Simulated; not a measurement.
# AlGaN2 (heterobilayer): band gap by G0W0 on PBEsol

Aim: the quasiparticle gap of AlGaN2 (heterobilayer), starting from PBEsol.

Main program and level: unnamed code; PBEsol, then G0W0 on it, plane waves, PAW.

### Step 1. Starting point

The cell holds 4 atoms: 1 Ga, 2 N and 1 Al. Its edges and angles: a = 3.143 Å, b = 3.143 Å, c = 30.900 Å, α = 90.0°, β = 90.0°, γ = 120.0°. Regions: layer 1 (GaN-hc), 2 atoms (1 Ga and 1 N); layer 2 (AlN-hc), 2 atoms (1 Al and 1 N). Vacuum lies along c.

The structure was relaxed with PBEsol-D3(BJ). The runs that relaxed it are not among those shown. The Coulomb interaction is cut off across the vacuum.

The logs state that the PAW files were generated under PBE.

### Step 2. The PBEsol band structure

Levels along a band path and on the mesh show where this functional puts the band edges.

This step: DFT, PBEsol, plane waves, PAW; PAW set soft_1.

input.yaml

```yaml
crystal:
  lattice:
    - [3.1433178892, 0.0, 0.0]
    - [-1.5716589446, 2.7221931442, 0.0]
    - [0.0, 0.0, 30.9]
  atoms:
    - { symbol: Ga, position: [0.3333333333, 0.6666666667, 0.4384455053] }
    - { symbol: "N", position: [0.6666666667, 0.3333333333, 0.4377998544] }
    - { symbol: Al, position: [0.3333333333, 0.6666666667, 0.5618777573] }
    - { symbol: "N", position: [0.6666666667, 0.3333333333, 0.5622001456] }
  periodic: [true, true, false]
kpoints:
  mp_grid: { grid: [9, 9, 1] }
  band_path:
    path:
      - [0, 0, 0]
      - [0.5, 0, 0]
      - [0.3333333333333, 0.3333333333333, 0]
      - [0, 0, 0]
    npoints: 10
hamiltonian:
  xc: pbesol
  pseudopotentials: { kind: paw, paw: { folder: soft_1 }, xc_functional: pbe }
scf:
  occupations: { method: fermi_dirac, width: 0.02 }
  n_extra_bands: 5
output:
  eigenvalues: true
  write_density: true
  write_potential: true
  elf: true
  volumetric_format: npy
```

Launch:

```console
$ dft run input.yaml --threads 8 --pin off --max-ram 17510MiB --backend cpu --events-out ev --progress --plain --runs-dir out
```

Numbers of over 12 decimals in the logs are rounded to 6 here.

The log of the run:

```text
scf.n_extra_bands = 5 over 13 filled bands (N_el = 26.0): the run solves 18 bands
Engine: dft, aarch64-unknown-linux-gnu
Pseudopotentials: kind: paw
Pseudopotential: Ga, paw, valence charge 13, recommended cutoff 420 eV (normal), soft_1/Ga.paw
Pseudopotential: N, paw, valence charge 5, recommended cutoff 420 eV (normal), soft_1/N.paw
Pseudopotential: Al, paw, valence charge 3, recommended cutoff 420 eV (normal), soft_1/Al.paw
Functional definition: PBEsol
  exchange = pbesol_x
  correlation = pbesol_c
Crystal: 4 atoms, lattice volume = 264.403 Å³
Basis set: ecut = 420 eV, 5119 PW (Γ)
Bands: 18, of which v1, the nominal top of the filled ones, is band 13 counted from 1 (12 counted from 0)
Symmetry: 6 space group operations
Space group: P3m1 (ITA 156), of the structure as read, at distance tolerance 6.4e-5 Å
k-points: 12 of 81 (time reversal used)
Non-local potential: Ga, projectors of the file, l = 0: 2, l = 1: 2, l = 2: 3, l = 3: 1
Non-local potential: N, projectors of the file, l = 0: 2, l = 1: 2, l = 2: 1
Non-local potential: Al, projectors of the file, l = 0: 2, l = 1: 2, l = 2: 1
PAW form: soft (Blöchl's): semilocal exchange-correlation on the pseudo side does not see the compensation charge
PAW frozen core: Ga, regenerated for the run's functional, and the local potential with it (the file was generated under x = pbe(κ = 0.804, μ = 0.219515), c = pbe(β = 0.066725))
PAW frozen core: N, regenerated for the run's functional, and the local potential with it (the file was generated under x = pbe(κ = 0.804, μ = 0.219515), c = pbe(β = 0.066725))
PAW frozen core: Al, regenerated for the run's functional, and the local potential with it (the file was generated under x = pbe(κ = 0.804, μ = 0.219515), c = pbe(β = 0.066725))
PAW one-centre angular grid: Ga, 590 points (default); XC on 64 Gauss nodes
PAW one-centre angular grid: N, 110 points (default); XC on 64 Gauss nodes
PAW one-centre angular grid: Al, 110 points (default); XC on 64 Gauss nodes
Initial wavefunctions: pseudopotential atomic-orbital guess
Functional: x = pbesol(κ = 0.804, μ = 0.123457), c = pbesol(β = 0.046)
SCF iter   1: F=—  HF=-5032.787490 eV  |F-HF|=—  |Δ(HF+E_count)|=         —  Δρ=7.64e-2  dr2=2.08e1  ethr=3.10e-3  ⟨swp⟩=11.2  Hψ=1749  notcnv=0
preconditioner: auto → Resta (q_TF=auto, 1.854 Å⁻¹)  ε∞=1.6  [insulator: Δε(μ)=4.084 eV  Ē_g=15.213 eV  σ=0.020 eV  W_gap=1.00  n_scr=18 (ndim 8)  ℏωp=11.6 eV  f_vac=0.715  D(μ)=0.00/eV (n_scr^D=0)  ε∞_Penn≈1.6  vacuum switching on, ρ_ref=1.7e-2 e/Å³]
SCF iter   2: F=—  HF=-5027.517182 eV  |F-HF|=—  |Δ(HF+E_count)|=    5.27e0  Δρ=4.16e-2  dr2=2.92e0  ethr=3.10e-3  ⟨swp⟩=4.9  Hψ=722  notcnv=0  defer=12
SCF iter   3: F=—  HF=-5026.766134 eV  |F-HF|=—  |Δ(HF+E_count)|=   7.51e-1  Δρ=1.20e-2  dr2=2.71e-1  ethr=3.10e-3  ⟨swp⟩=3.0  Hψ=575  notcnv=0  defer=12
SCF iter   4: F=—  HF=-5026.721910 eV  |F-HF|=—  |Δ(HF+E_count)|=   4.42e-2  Δρ=4.30e-3  dr2=4.50e-2  ethr=1.04e-3  ⟨swp⟩=4.3  Hψ=517  notcnv=0  defer=12
SCF iter   5: F=—  HF=-5026.699796 eV  |F-HF|=—  |Δ(HF+E_count)|=   2.21e-2  Δρ=1.06e-3  dr2=3.03e-3  ethr=1.73e-4  ⟨swp⟩=4.2  Hψ=629  notcnv=0  defer=12
SCF iter   6: F=—  HF=-5026.698992 eV  |F-HF|=—  |Δ(HF+E_count)|=   8.03e-4  Δρ=3.00e-4  dr2=1.40e-4  ethr=1.17e-5  ⟨swp⟩=3.2  Hψ=497  notcnv=0  defer=12
SCF iter   7: F=—  HF=-5026.699044 eV  |F-HF|=—  |Δ(HF+E_count)|=   5.13e-5  Δρ=1.29e-4  dr2=6.04e-5  ethr=5.37e-7  ⟨swp⟩=3.1  Hψ=455  notcnv=0  defer=12
SCF iter   8: F=—  HF=-5026.699051 eV  |F-HF|=—  |Δ(HF+E_count)|=   7.69e-6  Δρ=2.30e-5  dr2=2.15e-6  ethr=2.32e-7  ⟨swp⟩=2.8  Hψ=392  notcnv=0  defer=12
SCF iter   9: F=—  HF=-5026.699052 eV  |F-HF|=—  |Δ(HF+E_count)|=   9.72e-7  Δρ=8.35e-6  dr2=4.91e-7  ethr=8.27e-9  ⟨swp⟩=3.0  Hψ=374  notcnv=0  defer=12
SCF iter  10: F=-5026.699052 eV  HF=-5026.699052 eV  |F-HF|=1.57e-8  |Δ(HF+E_count)|=   5.31e-8  Δρ=2.74e-6  dr2=2.13e-8  ethr=3.85e-10  ⟨swp⟩=13.1  Hψ=1393  notcnv=0
SCF 1 converged in 10 iterations: F = -5026.699052 eV  dr2 = 2.13e-8
  greatest PAW one-centre occupation: 0.996 electrons in one spin orbital (limit 2), on the Ga atom at site 0 (counted from 0), in its partial waves of l = 2
NSCF: frozen V_eff on 31 k-points
WARN: The output density's exchange-correlation potential varies sharply where the density is thin. Do not read a vacuum level from v_tot or v_xc, or from such a field of the output density. On a cell that repeats whose density bears no net charge and no dipole along the vacuum's axis use v_es (v_loc + v_h of the components); under efield.dipole_correction with no amplitude use v_es + v_field, which holds any externa [...]
SCF converged after 10 iterations
Free energy (F): -5026.699052 eV
Harris-Foulkes:  -5026.699052 eV  (|F-HF|=1.57e-8)
Internal energy: -5026.699052 eV  (E = F + TS)
E sigma→0 (E₀):  -5026.699052 eV
Fermi energy:    -4.234444 eV
--- Per-component energies (eV) ---
  E_band       = -352.987130
  E_kinetic    = 391.948223
  E_local      = -43058.958260  (includes V_loc(G=0)·N_el)
  E_nonlocal   = -9.564526
  E_hartree    = 21506.518676
  E_xc         = -216.747080
  E_vxc        = -233.527300  (∫ρ·V_xc dr)
  E_paw        = -2658.262321  (= ΣΔE_a)
  E_vpaw       = -455.926042  (= ΣTr[D̂ρ^β])
  E_aug_tail   = 0.001460  (compensation charges beyond the density's cutoff)
  E_ewald      = 19017.426459
  E_core_change = 0.938316  (= ΣΔE_core)
  E_smearing   = -0.000000  (= −TS)
  E_closure    = 0.000000  (closes the sum)
  Σ components = -5026.699052   (vs F -5026.699052, Δ=0.00e0)
--- Band table (eV; the first three rows and the last of 12) ---
  k-point 0: bands = [... 9 lower, -6.1920, -6.1920, -5.5899, -5.5899, -3.2213, -1.8707 (-1.8707°), -0.2968 (-0.3077°), -0.0028, ... 1 higher]
  k-point 1: bands = [... 9 lower, -6.8411, -6.5777, -6.2898, -5.8612, -2.6052, -1.3836 (-1.3836°), -0.1135 (-0.1204°), 0.3093, ... 1 higher]
  k-point 2: bands = [... 9 lower, -7.6998, -6.8010, -6.5276, -6.4829, -1.6515, -0.5578 (-0.5578°), 0.1261 (0.1257°), 1.1049, ... 1 higher]
  k-point 11: bands = [... 9 lower, -9.3219, -9.0795, -5.6431, -5.2615, -0.9499, 0.9587, 2.0696, 2.1437, ... 1 higher]
  ° read free of the cell's end (the report's vacuum.weakly_bound_levels)
```

Run time: 2.6 s. Hardware: 8 threads of Arm Neoverse V1, shared host; peak memory 0.63 GiB.

In the SCF lines HF is the Harris–Foulkes energy and dr2 the Hartree energy of the density residual, in eV; the loop may stop once dr2 is under the threshold and the program's other checks hold. Hψ counts applications of the Hamiltonian.

This step gave:

```
filled bands                    : 13
gap                             : 2.040 eV
valence top at                  : K
conduction bottom at            : Γ
least direct gap                : 2.369 eV
cell height                     : 30.90 Å
thickness between outer atoms   : 3.844 Å
ionisation potential (top face) : 5.257 eV
electron affinity (top face)    : 3.217 eV
```

Over mesh and path the gap is 2.040 eV, from k = (0.333, 0.333, 0.000) to k = Γ. The least direct gap found is 2.369 eV, at k = Γ. The program's warnings for this run: xc potential rough in thin density.

The electronic bands at the labelled points (eV, zero at the top of the highest nominally filled band):

| point | band 10 | band 11 | band 12 | band 13 | band 14 | band 15 | band 16 | band 17 |
| --- | --- | --- | --- | --- | --- | --- | --- | --- |
| Γ | -0.93 | -0.93 | -0.33 | -0.33 | 2.04 | 3.39 | 4.96 | 5.26 |
| halfway | -2.26 | -1.40 | -1.39 | -1.32 | 3.83 | 4.89 | 5.38 | 6.59 |
| M | -2.30 | -1.67 | -0.77 | -0.29 | 3.86 | 5.24 | 5.59 | 6.29 |
| halfway | -3.46 | -2.58 | -0.60 | -0.16 | 4.08 | 5.89 | 6.35 | 7.43 |
| K | -4.06 | -3.82 | -0.38 | 0.00 | 4.31 | 6.22 | 7.33 | 7.41 |
| halfway | -2.13 | -1.97 | -1.75 | -1.16 | 4.28 | 5.27 | 5.41 | 7.11 |
| Γ | -0.93 | -0.93 | -0.33 | -0.33 | 2.04 | 3.39 | 4.96 | 5.26 |

Electrostatic potential energy in the ca plane at fractional y = 0.667, with atoms of Ga and Al within 0.2 Å of it. With pseudopotentials it is smooth inside the atoms' cores, unlike the true potential.

Ten even steps from '0' (-16 eV) to '9' (0 eV), each cell a mean:
```
99999999999999999999876789999998778999999999
99999999999999999999876789999998778999999999
99999999999999999998742468999975336899999999
99999999999999999986246426898740000479999999
99999999999999999984399934788611870268999999
99999999999999999984399934788511981168999999
99999999999999999986158616888730100479999999
99999999999999999998632368999874225789999999
```
Columns run along c (16.0 Å, from fractional 0.18 to 0.70 of the cell; values clipped at the 3rd and 97th percentile), rows up along a (3.1 Å). Atoms in or near the plane, at fractional coordinates: Ga at (0.44, 0.33), Al at (0.56, 0.33).

ELF in the ca plane at fractional y = 0.667, with atoms of Ga and Al within 0.2 Å of it. It is the smooth field of the valence electrons, not physical close to the nuclei.

Ten even steps from '0' (0.00) to '9' (0.73), each cell a mean:
```
00000000000012467875310147999864200000000000
00000000000013568875310147999864200000000000
00000000000012445554310146899863100000000000
00000000000012232222210134544542100000000000
00000000000012220012210121010122100000000000
00000000000012220012210121010011100000000000
00000000000012222122210124322442100000000000
00000000000012344443210136899863100000000000
```
Columns run along c (16.0 Å, from fractional 0.24 to 0.76 of the cell), rows up along a (3.1 Å). Atoms in or near the plane, at fractional coordinates: Ga at (0.44, 0.33), Al at (0.56, 0.33).

### Step 3. One-shot GW

G0W0 replaces the xc potential by a self-energy built once from the orbitals of the start. Levels are corrected in the window of bands that the input names, at points of the mesh.

This step: G0W0 on PBEsol, plane waves, PAW; PAW set soft_1.

input.yaml, the sections that differ from step 2:

```yaml
kpoints:
  mp_grid: { grid: [6, 6, 1] }
scf:
  occupations: { method: fixed }
  convergence: { dr2_threshold: 1.0e-10 }
gw:
  n_empty_bands: 389
  ecut_chi: 75.0
  qp_bands: [v2, c2]
  qp_kpoints: band_edges
  screening: { model: contour_deformation }
# crystal, hamiltonian: as in step 2
# output: removed
```

The log of the run:

```text
[...]
Crystal: 4 atoms, lattice volume = 264.403 Å³
Basis set: ecut = 420 eV, 5119 PW (Γ)
Bands: 17, of which v1, the nominal top of the filled ones, is band 13 counted from 1 (12 counted from 0)
Symmetry: 6 space group operations
[...]
k-points: 7 of 36 (time reversal used)
[...]
SCF iter   1: F=—  HF=-5032.787287 eV  |F-HF|=—  |Δ(HF+E_count)|=         —  Δρ=7.66e-2  dr2=2.08e1  ethr=3.10e-3  ⟨swp⟩=6.3  Hψ=668  notcnv=0  defer=10
[...]
SCF iter  13: F=-5026.694710 eV  HF=-5026.694710 eV  |F-HF|=2.27e-11  |Δ(HF+E_count)|=  3.27e-11  Δρ=1.54e-7  dr2=6.98e-11  ethr=1.00e-12  ⟨swp⟩=3.0  Hψ=250  notcnv=0
SCF 1 converged in 13 iterations: F = -5026.694710 eV  dr2 = 6.98e-11
[...]
NSCF: frozen V_eff on 7 k-points
G₀W₀ screening: q 1/7
[... further progress lines ...]
SCF converged after 13 iterations
Free energy (F): -5026.694710 eV
[...]
Internal energy: -5026.694710 eV  (E = F + TS)
E sigma→0 (E₀):  -5026.694710 eV
Fermi energy:    -5.258047 eV
[...]
--- Band table (eV; the first three rows and the last of 7) ---
  k-point 0: bands = [... 9 lower, -6.1900, -6.1900, -5.5834, -5.5834, -3.2186, -1.8686 (-1.8686°), -0.2955, -0.0022]
  k-point 1: bands = [... 9 lower, -7.4370, -7.0438, -6.3950, -6.1456, -2.1244, -0.9670 (-0.9670°), 0.0452, 0.6688]
  k-point 2: bands = [... 9 lower, -7.1213, -6.8878, -6.7612, -6.1587, -0.9556, -0.1205, 0.1448, 1.5904]
  k-point 6: bands = [... 9 lower, -9.3202, -9.0779, -5.6400, -5.2580, -0.9481, 0.9601, 2.0712, 2.1466]
  ° read free of the cell's end (the report's vacuum.weakly_bound_levels)
--- G₀W₀: contour deformation, 6 samples at zero and on the imaginary axis and 2 off it, 36 q-points, 389 empty bands' worth ---
  eigenvalues of the whole cell's RPA ε∞ on this k-mesh (on a slab, of 1 + 4πα/V) = 1.1609, 1.9588, 1.9588; static W/v taken at q = 0 is 0.653360
  gw.qp_kpoints: band_edges: 6 of 7 stored k-points solved, in 1 pass; an edge of the gap read off the rows below is read off those points alone
    valence top: of the k-points left out ik 4 came nearest to being solved in a further pass, in band 13 (counted from 1, as in the quasiparticle table): it holds the edge there only if its correction is more favourable than any solved in that band by at least 1.149 eV; those differ by 0.173 eV
    conduction bottom: of the k-points left out ik 4 came nearest to being solved in a further pass, in band 14 (counted from 1, as in the quasiparticle table): it holds the edge there only if its correction is more favourable than any solved in that band by at least 2.195 eV; those differ by 0.168 eV
    ik  band        ε_KS         Σx   Σc(E_QP)       V_xc       Z   E_QP_lin       E_QP  E_QP is
     0    12     -5.5834   -25.2070     3.1405   -21.2070  0.7595    -6.4592    -6.4429  root
     0    13     -5.5834   -25.2070     3.1405   -21.2070  0.7595    -6.4592    -6.4429  root
     0    14     -3.2186    -7.8594    -2.8737   -11.6119  0.8082    -2.3255    -2.3399  root
     0    15     -1.8686    -6.8564    -2.9128   -10.7725  0.8095    -0.8475    -0.8653  root
     1    12     -6.3950   -21.9120     3.3809   -17.5231  0.7475    -7.4295    -7.4030  root
     1    13     -6.1456   -24.4262     3.2276   -20.3223  0.7554    -7.0402    -7.0220  root
     1    14     -2.1244    -7.5354    -2.8291   -11.2520  0.8026    -1.2210    -1.2370  root
     1    15     -0.9670    -6.2352    -2.7062    -9.8715  0.8107    -0.0178    -0.0369  root
     2    12     -6.7612   -21.8280     3.4684   -17.2984  0.7444    -7.8534    -7.8224  root
     2    13     -6.1587   -19.0035     3.0076   -14.9633  0.7393    -7.2227    -7.1913  root
     2    14     -0.9556    -7.3908    -3.3693   -11.7570  0.7860     0.0650     0.0414  root
     2    15     -0.1205    -6.3478    -3.2492   -10.5707  0.7975     0.8769     0.8532  root
     3    12     -6.0266   -19.5569     3.0834   -15.4759  0.7376    -7.0537    -7.0242  root
     3    13     -5.5472   -20.0721     2.9922   -16.1479  0.7418    -6.5020    -6.4792  root
     3    14     -1.3966    -5.2547    -3.3472    -9.4313  0.8029    -0.5525    -0.5672  root
     3    15     -0.0149    -7.8737    -3.7271   -12.7251  0.7963     1.1420     1.1093  root
     5    12     -6.0938   -19.3033     3.0435   -15.2546  0.7380    -7.1294    -7.0989  root
     5    13     -5.5804   -19.9538     2.9768   -16.0374  0.7420    -6.5434    -6.5201  root
     5    14     -1.0001    -5.8767    -3.4118   -10.1861  0.7935    -0.0840    -0.1025  root
     5    15      0.6374    -5.1339    -3.4746    -9.5961  0.7886     1.6531     1.6250  root
     6    12     -5.6400   -20.0545     3.0339   -16.0589  0.7400    -6.6271    -6.6016  root
     6    13     -5.2580   -20.6750     2.9919   -16.8119  0.7423    -6.1482    -6.1293  root
     6    14     -0.9481    -5.1329    -3.6207    -9.6228  0.7954    -0.0613    -0.0790  root
     6    15      0.9601    -4.9373    -3.8137    -9.7467  0.7786     1.9890     1.9558  root
```

Run time: 82 s. Hardware: 8 threads; peak memory 5 GiB; 10 min of CPU time.

This step gave:

| Property | Result |
| --- | --- |
| bands summed | 402 |
| plane waves in the screening matrix | 379 |
| q-points in the mesh | 36 |
| G0W0 gap over the corrected points | 3.789 eV |
| k of the valence top | 0.3333, 0.3333, 0 |
| k of the conduction bottom | 0, 0, 0 |
| starting gap on the mesh | 2.039 eV |
| Z at the valence top | 0.7423 |
| Z at the conduction bottom | 0.8082 |
| least direct G0W0 gap over the corrected points | 4.103 eV |

Over 6 of 7 irreducible mesh points the G0W0 gap is 3.789 eV, from k = (0.333, 0.333, 0.000) to k = Γ. The PBEsol gap of this run on the mesh is 2.039 eV. The two states that bound the G0W0 gap lie that far apart at the start, so the correction of the gap is 3.789 − 2.039 = +1.750 eV. The start of this run differs from the step before in mesh (9×9×1 and 6×6×1).

Labels follow the order of the start: v1 is the top filled band, c1 the lowest empty one; levels that stay degenerate share a row, the window can cut a multiplet, doubted levels are not marked in this list, bands outside the window were not corrected, and the list may be a part of the corrected levels. Levels before and after the correction, in eV, zero at the valence-band top of each column:

|  | conduction bottom | valence top |
| --- | --- | --- |
| Kohn-Sham | 2.04 | 0.00 |
| G0W0 | 3.79 | 0.00 |

|  | level | occupation | energy (eV) |
| --- | --- | --- | --- |
| Kohn-Sham | Γ v2-v1 | 2 | -0.325 |
| Kohn-Sham | Γ c1 | 0 | 2.039 |
| Kohn-Sham | Γ c2 | 0 | 3.389 |
| Kohn-Sham | (0.333 0.333 0) v2 | 2 | -0.382 |
| Kohn-Sham | (0.333 0.333 0) v1 | 2 | 0.000 |
| Kohn-Sham | (0.333 0.333 0) c1 | 0 | 4.310 |
| Kohn-Sham | (0.333 0.333 0) c2 | 0 | 6.218 |
| G0W0 | Γ v2-v1 | 2 | -0.314 |
| G0W0 | Γ c1 | 0 | 3.789 |
| G0W0 | Γ c2 | 0 | 5.264 |
| G0W0 | (0.333 0.333 0) v2 | 2 | -0.472 |
| G0W0 | (0.333 0.333 0) v1 | 2 | 0.000 |
| G0W0 | (0.333 0.333 0) c1 | 0 | 6.050 |
| G0W0 | (0.333 0.333 0) c2 | 0 | 8.085 |

The parts of the quasiparticle energy for the two states that bound the G0W0 gap, in eV on the run's own scale (QP = start + Σx + Σc − Vxc, with Σc at the quasiparticle energy):

| edge | k | band | start | Σx | Σc | Vxc | Z | QP |
| --- | --- | --- | --- | --- | --- | --- | --- | --- |
| valence top | (0.333, 0.333, 0.000) | 13 | −5.258 | −20.675 | 2.992 | −16.812 | 0.742 | −6.129 |
| conduction bottom | Γ | 14 | −3.219 | −7.859 | −2.874 | −11.612 | 0.808 | −2.340 |

(Part 1 of 2 ends here.)

[Paths, hosts, dates, memory and timing lines, banners, echoed tables and standing remarks are left out of the program output.]

[Logs are printed without paths, hosts, clocks, repeated set-up lines and the standing remarks that a program may print on its own settings, such as how far it seeks lower states.]

[Runs of the session that timed out or met a known fault of the program may be left out.]

[Cells called generated may have been cut or substituted from an entry of the Crystallography Open Database or the Materials Project.]

[Hosts, paths, dates, database ids (printed as entryN), source tags and the programs' standing remarks are cut or masked in the printed files.]
